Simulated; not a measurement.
# How many bands does the GW gap of TeWSe (2H monolayer (Janus)) need?

Aim: see how the G0W0 gap of TeWSe (2H monolayer (Janus)) on PBEsol moves with empty bands and screening cutoff, and what each rung costs.

Main program and level: unnamed code; G0W0 on PBEsol, plane waves, PAW; PAW set soft_1.

**1. Set-up**

The cell holds 3 atoms: 1 W, 1 Se and 1 Te. Its edges and angles: a = 3.381 Å, b = 3.381 Å, c = 30.200 Å, α = 90.0°, β = 90.0°, γ = 120.0°. Vacuum lies along c.

The structure was relaxed with PBEsol. The runs that relaxed it are not among those shown. Spin-orbit coupling is left out unless a step names it. The Coulomb interaction is cut off across the vacuum.

**2. 95 empty bands, screening to 27 eV**

Now the one-shot GW correction: screening in the RPA, then the self-energy of the levels asked for. This step takes PAW set soft_1 files.

File input.yaml:

```yaml
crystal:
  lattice:
    - [3.3814410947, 0.0, 0.0]
    - [-1.6907205473, 2.9284138894, 0.0]
    - [0.0, 0.0, 30.2]
  atoms:
    - { symbol: W, position: [0.3333333333, 0.6666666667, 0.5041438532] }
    - { symbol: Se, position: [0.6666666667, 0.3333333333, 0.5577226774] }
    - { symbol: Te, position: [0.6666666667, 0.3333333333, 0.4422773226] }
  periodic: [true, true, false]
kpoints:
  mp_grid: { grid: [6, 6, 1] }
hamiltonian:
  xc: pbesol
  pseudopotentials: { kind: paw, paw: { folder: soft_1 }, xc_functional: pbe }
scf:
  occupations: { method: fixed }
gw:
  n_empty_bands: 95
  ecut_chi: 27.0
  qp_bands: [v2, c2]
  qp_kpoints: band_edges
  screening: { model: contour_deformation }
```

On the command line:

```sh
dft run input.yaml --threads 4 --pin off --max-ram 17510MiB --backend cpu --events-out ev --progress --plain --runs-dir out
```

Numbers of over 12 decimals in the logs are rounded to 6 here.

The log of the run:

```text
Engine: dft, aarch64-unknown-linux-gnu
Pseudopotentials: kind: paw
Pseudopotential: W, paw, valence charge 14, recommended cutoff 420 eV (normal), soft_1/W.paw
Pseudopotential: Se, paw, valence charge 16, recommended cutoff 420 eV (normal), soft_1/Se.paw
Pseudopotential: Te, paw, valence charge 16, recommended cutoff 420 eV (normal), soft_1/Te.paw
Functional definition: PBEsol
  exchange = pbesol_x
  correlation = pbesol_c
Crystal: 3 atoms, lattice volume = 299.048 Å³
Basis set: ecut = 420 eV, 5885 PW (Γ)
Bands: 28, of which v1, the nominal top of the filled ones, is band 23 counted from 1 (22 counted from 0)
Symmetry: 6 space group operations
Space group: P3m1 (ITA 156), of the structure as read, at distance tolerance 6.7e-5 Å
k-points: 7 of 36 (time reversal used)
Non-local potential: W, projectors of the file, l = 0: 3, l = 1: 2, l = 2: 2, l = 3: 1
Non-local potential: Se, projectors of the file, l = 0: 2, l = 1: 2, l = 2: 3, l = 3: 1
Non-local potential: Te, projectors of the file, l = 0: 2, l = 1: 2, l = 2: 2, l = 3: 1
PAW form: soft (Blöchl's): semilocal exchange-correlation on the pseudo side does not see the compensation charge
PAW frozen core: W, regenerated for the run's functional, and the local potential with it (the file was generated under x = pbe(κ = 0.804, μ = 0.219515), c = pbe(β = 0.066725))
PAW frozen core: Se, regenerated for the run's functional, and the local potential with it (the file was generated under x = pbe(κ = 0.804, μ = 0.219515), c = pbe(β = 0.066725))
PAW frozen core: Te, regenerated for the run's functional, and the local potential with it (the file was generated under x = pbe(κ = 0.804, μ = 0.219515), c = pbe(β = 0.066725))
PAW one-centre angular grid: W, 590 points (default); XC on 64 Gauss nodes
PAW one-centre angular grid: Se, 590 points (default); XC on 64 Gauss nodes
PAW one-centre angular grid: Te, 590 points (default); XC on 64 Gauss nodes
Initial density: superposition of atomic densities (neutral atoms: chi_scale 0, normalization atom)
Initial wavefunctions: pseudopotential atomic-orbital guess
Functional: x = pbesol(κ = 0.804, μ = 0.123457), c = pbesol(β = 0.046)
SCF iter   1: F=—  HF=-22584.727456 eV  |F-HF|=—  |Δ(HF+E_count)|=         —  Δρ=1.50e-2  dr2=2.51e0  ethr=3.10e-3  ⟨swp⟩=7.9  Hψ=974  notcnv=0  defer=20
preconditioner: auto → Resta (q_TF=auto, 1.997 Å⁻¹)  ε∞=2.2  [insulator: Δε(μ)=1.303 eV  Ē_g=8.463 eV  n_scr=18 (ndim 8)  ℏωp=9.1 eV  f_vac=0.748  ε∞_Penn≈2.2  vacuum switching on, ρ_ref=5.2e-3 e/Å³]
SCF iter   2: F=—  HF=-22584.683532 eV  |F-HF|=—  |Δ(HF+E_count)|=   4.39e-2  Δρ=1.37e-2  dr2=4.23e0  ethr=3.10e-3  ⟨swp⟩=5.6  Hψ=497  notcnv=0  defer=17
SCF iter   3: F=—  HF=-22584.333310 eV  |F-HF|=—  |Δ(HF+E_count)|=   3.50e-1  Δρ=6.83e-3  dr2=4.83e-1  ethr=3.10e-3  ⟨swp⟩=4.6  Hψ=393  notcnv=0  defer=19
SCF iter   4: F=—  HF=-22584.287677 eV  |F-HF|=—  |Δ(HF+E_count)|=   4.56e-2  Δρ=3.41e-3  dr2=1.08e-1  ethr=1.05e-3  ⟨swp⟩=3.1  Hψ=308  notcnv=0  defer=21
SCF iter   5: F=—  HF=-22584.274507 eV  |F-HF|=—  |Δ(HF+E_count)|=   1.32e-2  Δρ=1.37e-3  dr2=4.47e-3  ethr=2.34e-4  ⟨swp⟩=3.1  Hψ=309  notcnv=0  defer=21
SCF iter   6: F=—  HF=-22584.274472 eV  |F-HF|=—  |Δ(HF+E_count)|=   3.50e-5  Δρ=4.41e-4  dr2=1.04e-3  ethr=9.71e-6  ⟨swp⟩=4.6  Hψ=452  notcnv=0  defer=21
SCF iter   7: F=—  HF=-22584.274499 eV  |F-HF|=—  |Δ(HF+E_count)|=   2.66e-5  Δρ=1.38e-4  dr2=4.88e-5  ethr=2.26e-6  ⟨swp⟩=3.1  Hψ=317  notcnv=0  defer=21
SCF iter   8: F=—  HF=-22584.274530 eV  |F-HF|=—  |Δ(HF+E_count)|=   3.12e-5  Δρ=3.47e-5  dr2=6.47e-6  ethr=1.06e-7  ⟨swp⟩=3.6  Hψ=366  notcnv=0  defer=21
SCF iter   9: F=—  HF=-22584.274535 eV  |F-HF|=—  |Δ(HF+E_count)|=   4.96e-6  Δρ=7.70e-6  dr2=2.62e-7  ethr=1.41e-8  ⟨swp⟩=3.3  Hψ=331  notcnv=0  defer=21
SCF iter  10: F=-22584.274535 eV  HF=-22584.274535 eV  |F-HF|=8.02e-9  |Δ(HF+E_count)|=   2.63e-7  Δρ=2.27e-6  dr2=2.75e-8  ethr=2.17e-10  ⟨swp⟩=18.7  Hψ=1347  notcnv=0
SCF 1 converged in 10 iterations: F = -22584.274535 eV  dr2 = 2.75e-8
  greatest PAW one-centre occupation: 1.000 electrons in one spin orbital (limit 2), on the Se atom at site 1 (counted from 0), in its partial waves of l = 2
NSCF: frozen V_eff on 7 k-points
G₀W₀ screening: q 1/7
[... further progress lines ...]
SCF converged after 10 iterations
Free energy (F): -22584.274535 eV
Harris-Foulkes:  -22584.274535 eV  (|F-HF|=8.02e-9)
Internal energy: -22584.274535 eV  (E = F + TS)
E sigma→0 (E₀):  -22584.274535 eV
Fermi energy:    -4.993992 eV
--- Per-component energies (eV) ---
  E_band       = -1533.244913
  E_kinetic    = 707.612110
  E_local      = -116435.126307  (includes V_loc(G=0)·N_el)
  E_nonlocal   = -305.805017
  E_hartree    = 57837.936810
  E_xc         = -472.538181
  E_vxc        = -424.134403  (∫ρ·V_xc dr)
  E_paw        = -15132.233474  (= ΣΔE_a)
  E_vpaw       = -751.635012  (= ΣTr[D̂ρ^β])
  E_aug_tail   = -0.000125  (compensation charges beyond the density's cutoff)
  E_ewald      = 51214.274528
  E_core_change = 1.605121  (= ΣΔE_core)
  E_smearing   = -0.000000  (= −TS)
  E_closure    = 0.000000  (closes the sum)
  Σ components = -22584.274535   (vs F -22584.274535, Δ=0.00e0)
--- Band table (eV; the first three rows and the last of 7) ---
  k-point 0: bands = [... 19 lower, -7.1727, -5.7776, -5.7776, -5.2554, -1.9872 (-1.9872°), -1.9872 (-1.9872°), -1.1517, -1.1517, ... 1 higher]
  k-point 1: bands = [... 19 lower, -7.0195, -6.2426, -6.1143, -5.4014, -2.8090, -2.3692, -2.1147, -1.1818, ... 1 higher]
  k-point 2: bands = [... 19 lower, -7.4382, -6.8680, -6.0840, -5.7570, -3.1599, -2.7177, -1.7597, -0.7445, ... 1 higher]
  k-point 6: bands = [... 19 lower, -8.4134, -8.2951, -7.0499, -4.9940, -3.4973, -2.5598, -1.6140, -0.2086, ... 1 higher]
  ° read free of the cell's end (the report's vacuum.weakly_bound_levels)
--- G₀W₀: contour deformation, 6 samples at zero and on the imaginary axis and 2 off it, 36 q-points, 95 empty bands' worth ---
  eigenvalues of the whole cell's RPA ε∞ on this k-mesh (on a slab, of 1 + 4πα/V) = 1.1892, 4.7066, 4.7066; static W/v taken at q = 0 is 0.420488
  gw.qp_kpoints: band_edges: 7 of 7 stored k-points solved, in 1 pass; an edge of the gap read off the rows below is read off those points alone
    ik  band        ε_KS         Σx   Σc(E_QP)       V_xc       Z   E_QP_lin       E_QP  E_QP is
     0    22     -5.7776   -19.7592     1.5632   -18.7278  0.7359    -5.2527    -5.2458  root
     0    23     -5.2554   -17.6571     1.3140   -16.6862  0.7330    -4.9152    -4.9123  root
     0    24     -1.9872   -13.7654    -3.2469   -18.1048  0.7313    -0.8218    -0.8948  root
     0    25     -1.9872   -13.7654    -3.2469   -18.1048  0.7313    -0.8218    -0.8948  root
     1    22     -6.1143   -19.3111     1.7603   -18.0274  0.7294    -5.6441    -5.6377  root
     1    23     -5.4014   -18.2473     1.5145   -17.1084  0.7314    -5.0294    -5.0258  root
     1    24     -2.8090   -12.3501    -3.0974   -16.4235  0.7421    -1.7852    -1.8331  root
     1    25     -2.3692   -13.2853    -3.3561   -17.7383  0.7438    -1.2070    -1.2724  root
     2    22     -6.0840   -17.9993     1.7554   -16.5865  0.7207    -5.7453    -5.7414  root
     2    23     -5.7570   -18.3461     1.8046   -16.9221  0.7405    -5.3803    -5.3764  root
     2    24     -3.1599   -13.1366    -3.2427   -17.3842  0.7363    -2.1052    -2.1551  root
     2    25     -2.7177   -14.8717    -3.3154   -19.3100  0.7274    -1.5204    -1.5949  root
     3    22     -5.9077   -17.3083     1.7543   -15.8066  0.7318    -5.6570    -5.6551  root
     3    23     -5.4776   -17.4704     1.8088   -15.9740  0.7507    -5.1677    -5.1652  root
     3    24     -2.7316   -16.2288    -3.6943   -21.1217  0.7175    -1.4398    -1.5330  root
     3    25     -2.6211   -13.3209    -3.6256   -17.9545  0.7241    -1.5501    -1.6131  root
     4    22     -6.2791   -17.5337     2.1236   -15.5923  0.7394    -6.0980    -6.0970  root
     4    23     -5.4658   -18.7743     1.5973   -17.6073  0.7316    -5.0402    -5.0355  root
     4    24     -3.4751   -12.8716    -2.9025   -16.7553  0.7441    -2.4526    -2.4939  root
     4    25     -2.6546   -14.1168    -3.4983   -18.7062  0.7274    -1.4932    -1.5635  root
     5    22     -6.8028   -18.0027     2.4608   -15.6865  0.7231    -6.6592    -6.6582  root
     5    23     -5.3521   -17.8418     1.2881   -16.9751  0.7346    -4.9351    -4.9308  root
     5    24     -3.0730   -13.9492    -3.1814   -18.1626  0.7326    -1.9851    -2.0409  root
     5    25     -2.4814   -15.5305    -3.8616   -20.5641  0.7149    -1.2138    -1.3094  root
     6    22     -7.0499   -18.7288     2.5847   -16.3332  0.7144    -6.8623    -6.8609  root
     6    23     -4.9940   -17.8101     0.8749   -17.4140  0.7350    -4.5200    -4.5152  root
     6    24     -3.4973   -15.1852    -3.1201   -19.4602  0.7314    -2.2754    -2.3424  root
     6    25     -2.5598   -12.7463    -3.3431   -17.0973  0.7401    -1.5014    -1.5520  root
```

The job ended after 29 s (4 threads of Arm Neoverse V1, shared host; peak memory 1 GiB).

This step gave:

| Item | Value |
| --- | --- |
| bands summed | 118 |
| plane waves in the screening matrix | 115 |
| q-points in the mesh | 36 |
| G0W0 gap on the mesh | 2.021 eV |
| k of the valence top | 0.3333, 0.3333, 0 |
| k of the conduction bottom | 0.1667, 0.1667, 0 |
| starting gap on the mesh | 1.497 eV |
| Z at the valence top | 0.7350 |
| Z at the conduction bottom | 0.7441 |
| least direct G0W0 gap on the computed points | 2.173 eV |

The gap on the mesh goes from 1.50 eV to 2.02 eV, a correction of +0.52 eV, though a band edge has moved to another state.

**3. 269 empty bands, screening to 54 eV**

Another rung: the empty bands reach about as high as the screening cutoff, so the two stay in balance.

Edit input.yaml of step 2 so:

```diff
@@ -18,4 +18,4 @@
 gw:
-  n_empty_bands: 95
-  ecut_chi: 27.0
+  n_empty_bands: 269
+  ecut_chi: 54.0
   qp_bands: [v2, c2]
```

The log of the run:

```text
[...]
Crystal: 3 atoms, lattice volume = 299.048 Å³
Basis set: ecut = 420 eV, 5885 PW (Γ)
Bands: 28, of which v1, the nominal top of the filled ones, is band 23 counted from 1 (22 counted from 0)
Symmetry: 6 space group operations
[...]
k-points: 7 of 36 (time reversal used)
[...]
SCF iter   1: F=—  HF=-22584.727456 eV  |F-HF|=—  |Δ(HF+E_count)|=         —  Δρ=1.50e-2  dr2=2.51e0  ethr=3.10e-3  ⟨swp⟩=7.9  Hψ=974  notcnv=0  defer=20
[...]
SCF iter  10: F=-22584.274535 eV  HF=-22584.274535 eV  |F-HF|=8.02e-9  |Δ(HF+E_count)|=   2.63e-7  Δρ=2.27e-6  dr2=2.75e-8  ethr=2.17e-10  ⟨swp⟩=18.7  Hψ=1347  notcnv=0
SCF 1 converged in 10 iterations: F = -22584.274535 eV  dr2 = 2.75e-8
[...]
NSCF: frozen V_eff on 7 k-points
G₀W₀ screening: q 1/7
[... further progress lines ...]
SCF converged after 10 iterations
Free energy (F): -22584.274535 eV
[...]
Internal energy: -22584.274535 eV  (E = F + TS)
E sigma→0 (E₀):  -22584.274535 eV
Fermi energy:    -4.993992 eV
[...]
--- Band table (eV; the first three rows and the last of 7) ---
  k-point 0: bands = [... 19 lower, -7.1727, -5.7776, -5.7776, -5.2554, -1.9872 (-1.9872°), -1.9872 (-1.9872°), -1.1517, -1.1517, ... 1 higher]
  k-point 1: bands = [... 19 lower, -7.0195, -6.2426, -6.1143, -5.4014, -2.8090, -2.3692, -2.1147, -1.1818, ... 1 higher]
  k-point 2: bands = [... 19 lower, -7.4382, -6.8680, -6.0840, -5.7570, -3.1599, -2.7177, -1.7597, -0.7445, ... 1 higher]
  k-point 6: bands = [... 19 lower, -8.4134, -8.2951, -7.0499, -4.9940, -3.4973, -2.5598, -1.6140, -0.2086, ... 1 higher]
  ° read free of the cell's end (the report's vacuum.weakly_bound_levels)
[...]
0    22     -5.7776   -19.7592     1.1637   -18.7278  0.7274    -5.6458    -5.6453  root
     0    23     -5.2554   -17.6571     0.9648   -16.6862  0.7254    -5.2615    -5.2615  root
     0    24     -1.9872   -13.7654    -3.6104   -18.1048  0.7210    -1.2330    -1.2582  root
     0    25     -1.9872   -13.7654    -3.6104   -18.1048  0.7210    -1.2330    -1.2582  root
     1    22     -6.1143   -19.3111     1.3729   -18.0274  0.7209    -6.0254    -6.0251  root
     1    23     -5.4014   -18.2473     1.1542   -17.1084  0.7231    -5.3861    -5.3861  root
     1    24     -2.8090   -12.3501    -3.4330   -16.4235  0.7341    -2.1518    -2.1686  root
     1    25     -2.3692   -13.2853    -3.6988   -17.7383  0.7359    -1.5907    -1.6150  root
[...]
6    22     -7.0499   -18.7288     2.2638   -16.3332  0.7058    -7.1823    -7.1817  root
     6    23     -4.9940   -17.8101     0.4829   -17.4140  0.7262    -4.9073    -4.9071  root
     6    24     -3.4973   -15.1852    -3.5166   -19.4602  0.7213    -2.7182    -2.7389  root
     6    25     -2.5598   -12.7463    -3.6694   -17.0973  0.7327    -1.8595    -1.8783  root
```

Wall time 1.9 min (4 threads); peak memory 2.4 GiB; 7.3 min of CPU time.

Numbers from this step:

* bands summed: 292
* plane waves in the screening matrix: 241
* q-points in the mesh: 36
* G0W0 gap on the mesh: 2.075 eV
* k of the valence top: 0.3333, 0.3333, 0
* k of the conduction bottom: 0.1667, 0.1667, 0
* starting gap on the mesh: 1.497 eV
* Z at the valence top: 0.7262
* Z at the conduction bottom: 0.7362
* least direct G0W0 gap on the computed points: 2.168 eV

Against the run with 6×6×1 mesh, 95 empty bands, screening to 27 eV, PAW set soft_1 files, the gap moves by +0.05 eV.

**4. 579 empty bands, screening to 90 eV**

Edit input.yaml of step 3 so:

```diff
@@ -17,5 +17,6 @@
   occupations: { method: fixed }
+  convergence: { dr2_threshold: 1.0e-10 }
 gw:
-  n_empty_bands: 269
-  ecut_chi: 54.0
+  n_empty_bands: 579
+  ecut_chi: 90.0
   qp_bands: [v2, c2]
```

The log of the run:

```text
[...]
Crystal: 3 atoms, lattice volume = 299.048 Å³
Basis set: ecut = 420 eV, 5885 PW (Γ)
Bands: 28, of which v1, the nominal top of the filled ones, is band 23 counted from 1 (22 counted from 0)
Symmetry: 6 space group operations
[...]
k-points: 7 of 36 (time reversal used)
[...]
1    25     -2.3688   -13.2853    -3.9217   -17.7383  0.7322    -1.8267    -1.8376  root
[...]
6    22     -7.0495   -18.7288     2.0128   -16.3332  0.7034    -7.4386    -7.4324  root
     6    23     -4.9936   -17.8101     0.2609   -17.4140  0.7223    -5.1292    -5.1288  root
     6    24     -3.4969   -15.1852    -3.7498   -19.4602  0.7158    -2.9628    -2.9717  root
     6    25     -2.5594   -12.7463    -3.8578   -17.0973  0.7293    -2.0575    -2.0664  root
[key lines of the parts left out:]
SCF converged after 14 iterations
Free energy (F): -22584.274535 eV
Fermi energy:    -4.993589 eV
```

Elapsed: 8.9 min, on 4 threads; peak memory 6.1 GiB; 35 min of CPU time.

Numbers from this step:

```yaml
bands_summed: 602
plane_waves_in_the_screening_matrix: 605
g0w0_gap_on_the_mesh: 2.087 eV
k_of_the_valence_top: 0.3333, 0.3333, 0
k_of_the_conduction_bottom: 0.1667, 0.1667, 0
starting_gap_on_the_mesh: 1.497 eV
least_direct_g0w0_gap_on_the_computed_points: 2.157 eV
```

Against the run with 6×6×1 mesh, 269 empty bands, screening to 54 eV, PAW set soft_1 files, the gap moves by +0.012 eV.

(Continued in part 2 of 2.)

[Paths, hosts, dates, memory and timing lines, banners, echoed tables and standing remarks are left out of the program output.]

[Logs are printed without paths, hosts, clocks, repeated set-up lines and the standing remarks that a program may print on its own settings, such as how far it seeks lower states.]

[Runs of the session that timed out or met a known fault of the program may be left out.]

[Cells called generated may have been cut or substituted from an entry of the Crystallography Open Database or the Materials Project.]

[Hosts, paths, dates, database ids (printed as entryN), source tags and the programs' standing remarks are cut or masked in the printed files.]
